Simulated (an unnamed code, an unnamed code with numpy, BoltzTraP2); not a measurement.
## Strain and the band edges of LiTlCl2 (invented, alpha-NaFeO2 type)

Wanted: volume and shear deformation potentials of LiTlCl2 (invented, alpha-NaFeO2 type), with elastic constants from the same runs. The cell was relaxed beforehand at this level; its volume lies 9.8 % under that of the starting entry.

Program: the unnamed code. Level of theory: DFT PBEsol, scalar-relativistic, plane waves, PAW. Results are calculated unless marked as measured.

Report form: the programs' logs are mostly left out.

**1. Starting point**

The structure is trigonal, space group R-3m (No. 166). The conventional cell has a = 3.864 Å, b = 3.864 Å, c = 21.264 Å, α = 90.00°, β = 90.00°, γ = 120.00°. Li has 6 Cl at 2.62 Å nearest. Nearest to Tl lie 6 Cl at 3.12 Å. Cl has 3 Li at 2.62 Å and 3 Tl at 3.12 Å nearest. Farther neighbours and most contacts between anions are not listed.

**2. Tight relaxation**

The runs that follow take small differences, which need a base closer to rest than an ordinary relaxation gives.

The input, input.yaml:

```yaml
crystal:
  lattice:
    - [1.9320438649, 1.1154660455, 7.0880249863]
    - [-1.9320438649, 1.1154660455, 7.0880249863]
    - [0.0, -2.230932091, 7.0880249863]
  atoms:
    - { symbol: Li, position: [1.0, 0.0, 0.0] }
    - { symbol: Tl, position: [0.5, 0.5, 0.5] }
    - { symbol: Cl, position: [0.2691433828, 0.2691433828, 0.2691433828] }
    - { symbol: Cl, position: [0.7308566172, 0.7308566172, 0.7308566172] }
kpoints:
  mp_grid: { grid: [9, 9, 9] }
hamiltonian:
  xc: pbesol
scf:
  occupations: { method: fixed }
output:
  forces: true
  stress: true
  eigenvalues: true
relax:
  adjacent_minimum: "off"
  f_tol: 0.001
  max_steps: 60
  cell: { stress_tol: 0.01 }
```

Command:

```
dft run input.yaml --threads 2 --pin off --max-ram 5120MiB --backend cpu --events-out ev --progress --plain --runs-dir out
```

It took 13 s on 2 threads of Intel Xeon Platinum 8375C at 2.90GHz (Ice Lake), shared host; peak memory 0.52 GiB.

Little changed from the start: no atom moved by 0.005 Å and no cell edge by 0.1 %.

Numbers from this step:

```yaml
free_energy: -13625.6119 eV
pressure: -8.26e-4 GPa
energy_per_atom: -3406.4030 eV
volume_per_atom: 22.91 Å³
vbm_k: 0.4444, 0.4444, 0.4444
cbm_k: 0, 0.4444, 0.4444
gap_on_the_ground_state_mesh: 2.173 eV
direct_gap_on_the_ground_state_mesh: 3.329 eV
```

**3. Effective masses**

Central differences along 13 directions give the curvature at each extremum. Two step lengths are used, which the caption names.

The input, input.yaml:

```yaml
crystal:
  lattice:
    - [1.9318301906, 1.1153426806, 7.0892986325]
    - [-1.9318301906, 1.1153426806, 7.0892986325]
    - [0.0, -2.2306853611, 7.0892986325]
  atoms:
    - { symbol: Li, position: [1.0, 0.0, 0.0] }
    - { symbol: Tl, position: [0.5, 0.5, 0.5] }
    - { symbol: Cl, position: [0.2691235704, 0.2691235704, 0.2691235704] }
    - { symbol: Cl, position: [0.7308764296, 0.7308764296, 0.7308764296] }
kpoints:
  mp_grid: { grid: [9, 9, 9] }
hamiltonian:
  xc: pbesol
scf:
  occupations: { method: gaussian, width: 0.01 }
  n_extra_bands: 10
output:
  eigenvalues: true
  eigenstates:
    kpoints:
      - [0.0, -0.5, -0.5]
      - [0.002459683, -0.502459683, -0.5]
      - [0.001420098, -0.498579902, -0.502840197]
      - [0.009026375, -0.490973625, -0.490973625]
      - [0.002743419, -0.500735097, -0.502008322]
      - [0.000735097, -0.502743419, -0.497991678]
      - [0.008121869, -0.495356647, -0.493617389]
      - [-0.004643353, -0.508121869, -0.506382611]
      [... 151 more points cut here ...]
checkpoint:
  read: start.run
  write: ck
  compress: false
  write_wavefunctions: false
  write_every: 100000
```

Wall time 7.5 s (2 threads); peak memory 0.5 GiB; 15 s of CPU time.

Numbers from this step:

- gap: 2.034 eV
- least direct gap at the extrema: 3.445 eV

Principal masses from central differences at 0.008 and 0.03 1/Å; none where several bands meet, where no mass tensor could be fitted or where the gap at the point is too small for a parabola. Band extrema:

| band | point | k1 | k2 | k3 | valleys in the zone | degeneracy | E - E_VBM (eV) | direct gap there (eV) | m1 (m_e) | m2 (m_e) | m3 (m_e) | DOS mass of one valley (m_e) | conductivity mass (m_e) | non-parabolicity (1/eV) |
| --- | --- | --- | --- | --- | --- | --- | --- | --- | --- | --- | --- | --- | --- | --- |
| conduction | F | 0 | -0.5 | -0.5 | 3 | 1 | 2.034 | 3.445 | 0.291 | 0.556 | 0.571 | 0.452 | 0.429 | - |
| valence | T | -0.5 | -0.5 | -0.5 | 1 | 1 | 0 | 3.573 | 0.281 | 1.95 | 1.95 | 1.02 | 0.654 | - |
| valence | Γ-S_0 0.62 | 0 | 0.2131 | -0.2131 | 6 | 1 | -0.4065 | 3.605 | 0.48 | 1.27 | 1.42 | 0.953 | 0.839 | - |

The refined gap is 2.034 eV, 139 meV under the value on the ground-state mesh, which misses an extremum. Spin–orbit coupling is left out, and with these heavy atoms it can move the edges and change the masses.

**4. Strained cell: uniform, +0.5 %**

Uniform scaling of the cell gives the volume potentials and the stiffness against it.

The cell differs from the one that the last finished run ended in (a 7.432 → 7.469 Å, b 7.432 → 7.469 Å, c 7.432 → 7.469 Å).

The input, input.yaml:

```yaml
crystal:
  lattice:
    - [1.9414893415, 1.120919394, 7.1247451257]
    - [-1.9414893415, 1.120919394, 7.1247451257]
    - [0.0, -2.2418387879, 7.1247451257]
  atoms:
    - { symbol: Li, position: [1.0, 0.0, 0.0] }
    - { symbol: Tl, position: [0.5, 0.5, 0.5] }
    - { symbol: Cl, position: [0.2691235704, 0.2691235704, 0.2691235704] }
    - { symbol: Cl, position: [0.7308764296, 0.7308764296, 0.7308764296] }
kpoints:
  mp_grid: { grid: [6, 6, 6] }
hamiltonian:
  xc: pbesol
scf:
  occupations: { method: gaussian, width: 0.01 }
  n_extra_bands: 7
output:
  forces: true
  stress: true
  eigenvalues: true
  eigenstates:
    kpoints: [[0.0, 0.5, 0.5], [0.5, 0.0, 0.5], [0.5, 0.5, 0.0], [0.5, 0.5, 0.5]]
  write_potential: true
  volumetric_format: npy
relax:
  adjacent_minimum: "off"
  f_tol: 0.002
  max_steps: 30
```

The job ended after 6.5 s (2 threads; peak memory 0.45 GiB).

No atom moved by 0.005 Å in the relaxation.

From the run's Fermi level; bands 1 to 15 are filled. Levels at the listed points:

| k1 | k2 | k3 | band 13 (eV) | band 14 (eV) | band 15 (eV) | band 16 (eV) | band 17 (eV) | band 18 (eV) |
| --- | --- | --- | --- | --- | --- | --- | --- | --- |
| 0 | 0.5 | 0.5 | -2.715 | -2.433 | -2.411 | 1.041 | 4.374 | 4.744 |
| 0.5 | 0 | 0.5 | -2.715 | -2.433 | -2.411 | 1.041 | 4.374 | 4.744 |
| 0.5 | 0.5 | 0 | -2.715 | -2.433 | -2.411 | 1.041 | 4.374 | 4.744 |
| 0.5 | 0.5 | 0.5 | -2.257 | -2.257 | -1.041 | 2.528 | 5.076 | 6.495 |

The pressure is -0.41 GPa.

**5. Strained cell: uniform, -0.5 %**

The same strain reversed: the difference of the two runs gives the linear term.

The cell differs from the one that the last finished run ended in (a 7.469 → 7.395 Å, b 7.469 → 7.395 Å, c 7.469 → 7.395 Å).

input.yaml, as its differences from that of step 4:

```diff
@@ -2,5 +2,5 @@
   lattice:
-    - [1.9414893415, 1.120919394, 7.1247451257]
-    - [-1.9414893415, 1.120919394, 7.1247451257]
-    - [0.0, -2.2418387879, 7.1247451257]
+    - [1.9221710396, 1.1097659672, 7.0538521393]
+    - [-1.9221710396, 1.1097659672, 7.0538521393]
+    - [0.0, -2.2195319343, 7.0538521393]
   atoms:
```

Wall time 6 s (2 threads); peak memory 0.45 GiB; 11 s of CPU time.

Hardly anything moved in the relaxation; the energy changed by under 0.2 meV an atom.

From the run's Fermi level; bands 1 to 15 are filled. Levels at the listed points:

| k1 | k2 | k3 | band 13 (eV) | band 14 (eV) | band 15 (eV) | band 16 (eV) | band 17 (eV) | band 18 (eV) |
| --- | --- | --- | --- | --- | --- | --- | --- | --- |
| 0 | 0.5 | 0.5 | -2.739 | -2.453 | -2.445 | 0.9925 | 4.411 | 4.789 |
| 0.5 | 0 | 0.5 | -2.739 | -2.453 | -2.445 | 0.9925 | 4.411 | 4.789 |
| 0.5 | 0.5 | 0 | -2.739 | -2.453 | -2.445 | 0.9925 | 4.411 | 4.789 |
| 0.5 | 0.5 | 0.5 | -2.288 | -2.288 | -0.9925 | 2.585 | 5.059 | 6.62 |

The pressure is 0.44 GPa.

**6. Strained cell: along x, +0.5 %**

A stretch along x gives the potentials and stresses for that axis.

input.yaml, as its differences from that of step 5:

```diff
@@ -2,5 +2,5 @@
   lattice:
-    - [1.9221710396, 1.1097659672, 7.0538521393]
-    - [-1.9221710396, 1.1097659672, 7.0538521393]
-    - [0.0, -2.2195319343, 7.0538521393]
+    - [1.9414893415, 1.1153426806, 7.0892986325]
+    - [-1.9414893415, 1.1153426806, 7.0892986325]
+    - [0.0, -2.2306853611, 7.0892986325]
   atoms:
```

It took 11 s on 2 threads; peak memory 0.49 GiB; 21 s of CPU time.

Hardly anything moved in the relaxation; the energy changed by under 0.2 meV an atom.

From the run's Fermi level; bands 1 to 15 are filled. Levels at the listed points:

| k1 | k2 | k3 | band 13 (eV) | band 14 (eV) | band 15 (eV) | band 16 (eV) | band 17 (eV) | band 18 (eV) |
| --- | --- | --- | --- | --- | --- | --- | --- | --- |
| 0 | 0.5 | 0.5 | -2.722 | -2.449 | -2.427 | 1.034 | 4.388 | 4.771 |
| 0.5 | 0 | 0.5 | -2.722 | -2.449 | -2.427 | 1.034 | 4.388 | 4.771 |
| 0.5 | 0.5 | 0 | -2.731 | -2.442 | -2.438 | 1.026 | 4.37 | 4.707 |
| 0.5 | 0.5 | 0.5 | -2.282 | -2.278 | -1.026 | 2.537 | 5.059 | 6.493 |

**7. Strained cell: along x, -0.5 %**

input.yaml, as its differences from that of step 6:

```diff
@@ -2,4 +2,4 @@
   lattice:
-    - [1.9414893415, 1.1153426806, 7.0892986325]
-    - [-1.9414893415, 1.1153426806, 7.0892986325]
+    - [1.9221710396, 1.1153426806, 7.0892986325]
+    - [-1.9221710396, 1.1153426806, 7.0892986325]
     - [0.0, -2.2306853611, 7.0892986325]
```

It took 11 s on 2 threads; peak memory 0.49 GiB.

No atom moved by 0.005 Å in the relaxation.

From the run's Fermi level; bands 1 to 15 are filled. Levels at the listed points:

| k1 | k2 | k3 | band 13 (eV) | band 14 (eV) | band 15 (eV) | band 16 (eV) | band 17 (eV) | band 18 (eV) |
| --- | --- | --- | --- | --- | --- | --- | --- | --- |
| 0 | 0.5 | 0.5 | -2.728 | -2.433 | -2.424 | 1.004 | 4.403 | 4.768 |
| 0.5 | 0 | 0.5 | -2.728 | -2.433 | -2.424 | 1.004 | 4.403 | 4.768 |
| 0.5 | 0.5 | 0 | -2.72 | -2.443 | -2.409 | 1.012 | 4.42 | 4.832 |
| 0.5 | 0.5 | 0.5 | -2.262 | -2.258 | -1.004 | 2.58 | 5.081 | 6.579 |

**8. Strained cell: along z, +0.5 %**

A stretch along z gives the potentials and stresses for that axis.

The cell differs from the one that the last finished run ended in (a 7.429 → 7.466 Å, b 7.429 → 7.466 Å, c 7.432 → 7.466 Å).

input.yaml, as its differences from that of step 7:

```diff
@@ -2,5 +2,5 @@
   lattice:
-    - [1.9221710396, 1.1153426806, 7.0892986325]
-    - [-1.9221710396, 1.1153426806, 7.0892986325]
-    - [0.0, -2.2306853611, 7.0892986325]
+    - [1.9318301906, 1.1153426806, 7.1247451257]
+    - [-1.9318301906, 1.1153426806, 7.1247451257]
+    - [0.0, -2.2306853611, 7.1247451257]
   atoms:
```

The job ended after 6 s (2 threads; peak memory 0.46 GiB; 11 s of CPU time).

From the run's Fermi level; bands 1 to 15 are filled. Levels at the listed points:

| k1 | k2 | k3 | band 13 (eV) | band 14 (eV) | band 15 (eV) | band 16 (eV) | band 17 (eV) | band 18 (eV) |
| --- | --- | --- | --- | --- | --- | --- | --- | --- |
| 0 | 0.5 | 0.5 | -2.715 | -2.422 | -2.397 | 1.018 | 4.402 | 4.785 |
| 0.5 | 0 | 0.5 | -2.715 | -2.422 | -2.397 | 1.018 | 4.402 | 4.785 |
| 0.5 | 0.5 | 0 | -2.715 | -2.422 | -2.397 | 1.018 | 4.402 | 4.785 |
| 0.5 | 0.5 | 0.5 | -2.236 | -2.236 | -1.018 | 2.572 | 5.099 | 6.583 |

**9. Strained cell: along z, -0.5 %**

The opposite sign, so that central differences cancel the even orders.

The cell differs from the one that the last finished run ended in (a 7.466 → 7.398 Å, b 7.466 → 7.398 Å, c 7.466 → 7.398 Å, α 30.0 → 30.3°, β 30.0 → 30.3°, γ 30.0 → 30.3°).

input.yaml, as its differences from that of step 8:

```diff
@@ -2,5 +2,5 @@
   lattice:
-    - [1.9318301906, 1.1153426806, 7.1247451257]
-    - [-1.9318301906, 1.1153426806, 7.1247451257]
-    - [0.0, -2.2306853611, 7.1247451257]
+    - [1.9318301906, 1.1153426806, 7.0538521393]
+    - [-1.9318301906, 1.1153426806, 7.0538521393]
+    - [0.0, -2.2306853611, 7.0538521393]
   atoms:
```

Wall time 5.9 s (2 threads); peak memory 0.45 GiB; 11 s of CPU time.

From the run's Fermi level; bands 1 to 15 are filled. Levels at the listed points:

| k1 | k2 | k3 | band 13 (eV) | band 14 (eV) | band 15 (eV) | band 16 (eV) | band 17 (eV) | band 18 (eV) |
| --- | --- | --- | --- | --- | --- | --- | --- | --- |
| 0 | 0.5 | 0.5 | -2.74 | -2.463 | -2.458 | 1.015 | 4.383 | 4.748 |
| 0.5 | 0 | 0.5 | -2.74 | -2.463 | -2.458 | 1.015 | 4.383 | 4.748 |
| 0.5 | 0.5 | 0 | -2.74 | -2.463 | -2.458 | 1.015 | 4.383 | 4.748 |
| 0.5 | 0.5 | 0.5 | -2.308 | -2.308 | -1.015 | 2.541 | 5.037 | 6.531 |

**10. Deformation potentials**

Levels of different cells share no zero. Differences between bands need none; single edges are taken against a deep semicore band.

This step: DFT PBEsol, scalar-relativistic, plane waves, PAW (unnamed code with numpy post-processing).

Numbers from this step:

```
modulus for uniform scaling (Voigt)     : 28.2 GPa
conduction volume potential             : 3.583 eV, from the deepest semicore band
valence volume potential                : 0.371 eV, from the deepest semicore band
longitudinal constants                  : 32.6, 32.6, 63.2 GPa, along x, y and z of the run's Cartesian frame, ions relaxed
effective acoustic potentials           : 5.49, 3.19 eV, electrons and holes, as the scattering model takes them: the volume part, with a shear part where a uniaxial potential or b and d were obtained; below cubic symmetry the r.m.s. over the strain directions that were run, each counted once
bulk modulus                            : 25 GPa
volume deformation potential of the gap : 3.213 eV, dE_gap/dlnV
pressure coefficient of the gap         : -170 meV/GPa
```

Central differences at +-0.005; hydro per unit volume strain; mean over a degenerate set; potential at the nuclei: smooth potential under a Gaussian of 0.2 Å, mean over atoms; neither reference gives absolute potentials. Deformation, by row:

| strain | band | point | kx (Å⁻¹) | ky (Å⁻¹) | kz (Å⁻¹) | dE/d(strain), from the electrostatic potential at the nuclei (eV) | the same from the deepest semicore band (eV) | lowest branch less the mean (eV) | highest branch less the mean (eV) |
| --- | --- | --- | --- | --- | --- | --- | --- | --- | --- |
| hydro | conduction | F | 0.813 | 0.469 | -0.295 | - | 3.583 | - | - |
| hydro | valence | T | 0 | 0 | -0.443 | - | 0.371 | - | - |
| xx | conduction | F | 0.813 | 0.469 | -0.295 | - | 7.622 | - | - |
| xx | conduction | F | 0 | -0.939 | -0.295 | - | 6.013 | - | - |
| xx | valence | T | 0 | 0 | -0.443 | - | 2.515 | - | - |
| zz | conduction | F | 0.813 | 0.469 | -0.295 | - | -3.079 | - | - |
| zz | valence | T | 0 | 0 | -0.443 | - | -3.747 | - | - |

One per cent more volume, by uniform scaling, moves the gap of 2.03 eV by +32 meV.

**11. What came out**

- modulus for uniform scaling (Voigt): 28.2 GPa
- conduction volume potential: 3.583 eV, from the deepest semicore band
- valence volume potential: 0.371 eV, from the deepest semicore band
- longitudinal constants: 32.6, 32.6, 63.2 GPa, along x, y and z of the run's Cartesian frame, ions relaxed
- effective acoustic potentials: 5.49, 3.19 eV, electrons and holes, as the scattering model takes them: the volume part, with a shear part where a uniaxial potential or b and d were obtained; below cubic symmetry the r.m.s. over the strain directions that were run, each counted once
- bulk modulus: 25 GPa
- volume deformation potential of the gap: 3.213 eV, dE_gap/dlnV
- pressure coefficient of the gap: -170 meV/GPa

The gap changes by 3.21 eV per unit of uniform volume strain, and by -170 meV per GPa of hydrostatic pressure. Uniform shrinking of the cell narrows the gap. Pressure strains the axes unevenly, so the pressure coefficient follows from the strain along each axis and is not the volume potential over the bulk modulus. Differences between bands need no reference. Shifts of a single edge depend on the reference, and the one used here is not absolute. Spin–orbit coupling is left out, which can shift and split bands of the heavier elements. The structure was built on a prototype and is not known to exist; its stability against other structures was not tested. Below cubic symmetry pressure strains the axes unequally, so the pressure coefficient is built from the potentials along the axes and differs from −a/B.

[Launcher and loader lines and one remark on files are left out of these logs.]

[Logs are printed without paths, hosts, clocks, repeated set-up lines and the standing remarks that a program may print on its own settings, such as how far it seeks lower states.]

[Hosts, paths, dates, database ids (printed as entryN), source tags and the programs' standing remarks are cut or masked in the printed files.]
